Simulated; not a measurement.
# A low-energy model for K2MoF6 (started from the K2PtCl6 type) (Fm-3m): bands, U and J, part 2 of 2

Wanted: the parameters of a Hubbard-Kanamori model for K2MoF6 (started from the K2PtCl6 type) (Fm-3m).

Non-magnetic PBE, then constrained RPA, plane waves, PAW.

So far: The structure; PBE bands and orbital weights.

The structure was built from a prototype and need not be the compound's stable phase.

## 3. Constrained RPA: Mo t2g, bands v1 to c2, 4×4×4 mesh, medium accuracy

Constrained RPA screens the interaction with every transition except those inside the target bands, which a later many-body model would treat itself.

This step: constrained RPA on PBE, plane waves, PAW.

The input, input.yaml:

```yaml
crystal:
  lattice:
    - [4.29597535, 0.0, 4.29597535]
    - [4.29597535, 4.29597535, 0.0]
    - [0.0, 4.29597535, 4.29597535]
  atoms:
    - { symbol: K, position: [0.25, 0.25, 0.25] }
    - { symbol: K, position: [0.75, 0.75, 0.75] }
    - { symbol: Mo, position: [0.0, 0.0, 0.0] }
    - { symbol: F, position: [0.228923695, 0.228923695, 0.771076305] }
    - { symbol: F, position: [0.771076305, 0.771076305, 0.228923695] }
    - { symbol: F, position: [0.228923695, 0.771076305, 0.228923695] }
    - { symbol: F, position: [0.771076305, 0.228923695, 0.771076305] }
    - { symbol: F, position: [0.771076305, 0.228923695, 0.228923695] }
    - { symbol: F, position: [0.228923695, 0.771076305, 0.771076305] }
kpoints:
  mp_grid: { grid: [8, 8, 8] }
hamiltonian:
  xc: pbe
scf:
  occupations: { method: gaussian, width: 0.08 }
  n_extra_bands: 19
  max_iter: 150
  lower_state_search: "off"
output:
  crpa:
    kmesh: [4, 4, 4]
    target_bands: [v1, c2]
    projections: [{ species: Mo, l: d, shell: 4, orbitals: [dxz, dyz, dxy] }]
  local_orbitals:
    kmesh: [8, 8, 8]
    orbitals: [{ species: Mo, l: d, shell: 4, orbitals: [dxz, dyz, dxy] }]
    window: { bands: [v1, c2] }
    seedname: lo
```

Run with:

```
$ dft run input.yaml --threads 4 --pin off --max-ram 14745MiB --backend cpu --events-out ev --progress --plain --runs-dir out
```

Numbers of over 12 decimals in the logs are rounded to 6 here.

Output:

```text
[...]
Crystal: 9 atoms, lattice volume = 158.568 Å³
Basis set: ecut = 420 eV, 3119 PW (Γ)
Bands: 56, of which v1, the nominal top of the filled ones, is band 37 counted from 1 (36 counted from 0)
Symmetry: 48 space group operations
[...]
k-points: 29 of 512
[...]
SCF iter   1: F=—  HF=-12888.444871 eV  |F-HF|=—  |Δ(HF+E_count)|=         —  Δρ=1.42e-3  dr2=6.43e-3  ethr=1.77e-3  ⟨swp⟩=5.4  Hψ=6393  notcnv=0  defer=222
[...]
SCF iter   9: F=-12888.447224 eV  HF=-12888.447224 eV  |F-HF|=1.11e-8  |Δ(HF+E_count)|=   8.77e-9  Δρ=1.88e-6  dr2=3.64e-9  ethr=1.35e-10  ⟨swp⟩=9.6  Hψ=6977  notcnv=0
SCF 1 converged in 9 iterations: F = -12888.447224 eV  dr2 = 3.64e-9
[...]
NSCF: frozen V_eff on 32 k-points
[...]
cRPA screening: q 1/64
cRPA screening: q 2/64
cRPA screening: q 10/64 (q-point 3)
cRPA screening: q 14/64 (q-point 6)
cRPA screening: q 20/64 (q-point 7)
cRPA screening: q 44/64 (q-point 8)
cRPA screening: q 56/64 (q-point 11)
cRPA screening: q 59/64 (q-point 28)
SCF converged after 9 iterations
Free energy (F): -12888.447224 eV
[...]
Internal energy: -12888.343878 eV  (E = F + TS)
E sigma→0 (E₀):  -12888.395551 eV
Entropy (-TS):   -0.103346 eV (-11.483 meV/atom)
Fermi energy:    5.431689 eV
[...]
--- Band table (eV; the first three rows and the last of 29) ---
  k-point 0: bands = [... 33 lower, 0.4409, 0.4409, 0.4409, 5.3915, 5.3915, 5.3915, 7.7360, 9.0836, ... 15 higher]
  k-point 1: bands = [... 33 lower, 0.4204, 0.4204, 0.4284, 5.3989, 5.4031, 5.4031, 7.8953, 9.0680, ... 15 higher]
  k-point 2: bands = [... 33 lower, 0.3669, 0.3669, 0.3957, 5.4156, 5.4302, 5.4302, 8.3411, 9.0319, ... 15 higher]
  k-point 28: bands = [... 33 lower, 0.1565, 0.3158, 0.3158, 5.4618, 5.4618, 5.5349, 8.6479, 9.0540, ... 15 higher]
--- cRPA (band scheme, projected local orbitals): target bands 37..39 (1-based), 3 Wannier function(s), 4×4×4 mesh, 78 bands' worth read of 83 solved, ecut_chi 136.0 eV, v(q+G=0) probe_charge, pair densities all_electron ---
  bands read: the sum over 78 bands ends inside a degenerate multiplet in 11 slots, whose members it reads at an even weight; the widest, k=0: bands 77 to 79 (counted from 1) at 2/3 each
  χ-basis size per q: N_G = 537..588
  window electrons = 2.0000, filled by tetrahedron_uncorrected; constrained ε̄⁻¹(q = 0, 0) head = 0.493398; min gauge Gram eig = 0.7377
  Kanamori averages over each shell's own Wannier functions (sites counted from 0, functions from 1):
    Site 2, 4D, 3 of 5 d orbitals (Wannier functions 1, 2, 3; wannier90's mr 2, 3, 5):
      screened: U = 5.9574 eV, U' = 5.1935 eV, J = 0.3493 eV
      screened, to within: U = 2.4e-2 eV, U' = 2.4e-2 eV, J = 6.9e-4 eV
      bare: V = 13.0478 eV, V' = 11.9776 eV, J = 0.4791 eV
  Hermiticity witness max|P − P†| over intra, direct and exchange elements: 6.22e-15 eV (screened), 1.15e-25 eV (bare)
  Reality witness max|Im| over intra, direct and exchange elements: 1.56e-20 eV (screened), 3.11e-20 eV (bare)
```

Run time: 94 s. Hardware: 4 threads of Arm Neoverse V1, shared host; peak memory 1.1 GiB; 6.1 min of CPU time.

Numbers from this step:

| Property | Result |
| --- | --- |
| U | 5.957 eV |
| U prime (inter-orbital) | 5.194 eV |
| J | 0.3493 eV |
| bare V | 13.05 eV |
| bare J | 0.4791 eV |
| stated bound on U | 0.02304 eV |
| U over bare V | 0.4566 |
| electrons in the window | 2.000 |
| head of the constrained inverse dielectric matrix | 0.4934 |
| least eigenvalue of the projection's overlap | 0.7377 |
| target functions | 3 |
| bands in the sums | 78 |
| r.m.s. miss of the model bands | 2.36e-5 eV |
| width of the target bands | 0.1435 eV |
| weight of the projected orbitals in the window | 0.7481 |

On the Mo t2g shell, screening brings the on-site interaction from 13.0 eV down to U = 5.96 eV.

Kanamori averages over each shell's functions. Crpa shells, by row:

```csv
site,element,shell,orbitals,U (eV),U' (eV),J (eV),bare V (eV),bare V' (eV),bare J (eV),bound on U (eV)
3,Mo,4D,3,5.957,5.194,0.3493,13.05,11.98,0.4791,0.02304
```

Density-density elements U_iijj, eV. U matrix, by row:

```csv
orbital,Mo3 dxz,Mo3 dyz,Mo3 dxy
Mo3 dxz,5.957,5.194,5.194
Mo3 dyz,5.194,5.957,5.194
Mo3 dxy,5.194,5.194,5.957
```

Exchange elements U_ijji, eV. J matrix, by row:

```csv
orbital,Mo3 dxz,Mo3 dyz,Mo3 dxy
Mo3 dxz,-,0.349,0.349
Mo3 dyz,0.349,-,0.349
Mo3 dxy,0.349,0.349,-
```

Projected local orbitals of the target window. Electronic bands along the path, in eV, zero at the Fermi level; # counts the bands kept:

```csv
point,#1,#2,#3
Γ,-0.04,-0.04,-0.04
halfway,-0.04,0.03,0.03
X,-0.04,0.10,0.10
halfway,-0.03,0.10,0.10
U,-0.01,0.08,0.09
jump to K,-0.01,0.08,0.09
halfway,0.00,0.01,0.02
Γ,-0.04,-0.04,-0.04
halfway,-0.02,0.00,0.00
L,0.01,0.03,0.03
halfway,0.02,0.03,0.07
W,0.03,0.03,0.10
halfway,-0.02,0.08,0.10
X,-0.04,0.10,0.10
```

The same for Kohn-Sham, solved directly:

```csv
point,#1,#2,#3
Γ,-0.04,-0.04,-0.04
X,-0.04,0.10,0.10
U,-0.01,0.08,0.09
K,-0.01,0.08,0.09
Γ,-0.04,-0.04,-0.04
L,0.01,0.03,0.03
W,0.03,0.03,0.10
X,-0.04,0.10,0.10
```

The first set of electronic bands as a text plot (rows in eV):

```
    0.1 |           ****                                 ********
    0.1 |              **
    0.1 |         **    ***                             *     *
    0.1 |                *
    0.1 |                 **                           *
    0.1 |        *                                           *
    0.1 |                                             *     *
    0.1 |                  **                        *
    0.1 |       *
    0.0 |                   ***                     *
    0.0 |                                          *       *
    0.0 |                                       ********
    0.0 |      *             ***               *        ***
    0.0 |                    ***              *       **
    0.0 |                   *   *                    *     *
    0.0 |    **            *   **            *     **
    0.0 |                        *              ***
    0.0 |                                   * **            *
    0.0 |                 *     **           *
    0.0 |   *            *        **       **                *
    0.0 |               *        ***
    0.0 |  *                      ***     **                  *
    0.0 |              *            *    **
    0.0 |**************             ******                     **
         Γ           X  U|K            Γ         L        W     X
```

Onsite levels, by row:

```csv
orbital,level less Fermi level (eV)
Mo3 dxz,0.0294
Mo3 dyz,0.0294
Mo3 dxy,0.0294
```

Largest distinct elements between sites. Hoppings, by row:

```csv
from,to,cell,distance (Å),t (eV)
Mo3 dyz,Mo3 dyz,0 0 1,6.075,-0.0178
Mo3 dxz,Mo3 dyz,0 -1 0,6.075,0.0024
Mo3 dxy,Mo3 dxy,1 1 -1,8.592,9.00e-4
Mo3 dxz,Mo3 dxz,0 -2 2,12.15,-3.00e-4
Mo3 dxz,Mo3 dxz,-1 -1 2,10.52,0
Mo3 dyz,Mo3 dyz,1 1 -1,8.592,0
Mo3 dyz,Mo3 dyz,0 -1 0,6.075,0
Mo3 dxy,Mo3 dxy,-1 -2 2,13.59,0
Mo3 dxy,Mo3 dxy,0 -3 0,18.23,0
Mo3 dxy,Mo3 dxy,-2 0 3,16.07,0
Mo3 dxy,Mo3 dxy,-3 -1 4,21.91,0
Mo3 dxy,Mo3 dxz,3 -1 -1,14.88,0
```

## 4. What came out

| Property | Result |
| --- | --- |
| Mo t2g | U 5.96 eV, U′ 5.19 eV, J 0.35 eV, bare V 13.0 eV |
| method | constrained RPA on non-magnetic PBE, 4×4×4 mesh, static; search for lower states off |

For Mo t2g, screening cuts the on-site interaction from 13.05 eV to 5.96 eV (46 %), while J goes only from 0.48 eV to 0.35 eV: the monopole is screened far more than the multipoles. U − 2J differs from U′ by +0.07 eV, so the Kanamori relation holds well. U is 42 times the width of the target bands. The parent state is non-magnetic and the interaction static (zero frequency); U depends on the window and the orbitals, so it belongs to this model alone. The bands cross the Fermi level under this constraint, which need not be the crystal's state: magnetic order, correlation or a lattice distortion may open a gap.

[Paths, hosts, dates, memory and timing lines, banners, echoed tables and standing remarks are left out of the program output.]

[Logs are printed without paths, hosts, clocks, repeated set-up lines and the standing remarks that a program may print on its own settings, such as how far it seeks lower states.]

[Runs of the session that timed out or met a known fault of the program may be left out.]

[Hosts, paths, dates, database ids (printed as entryN), source tags and the programs' standing remarks are cut or masked in the printed files.]
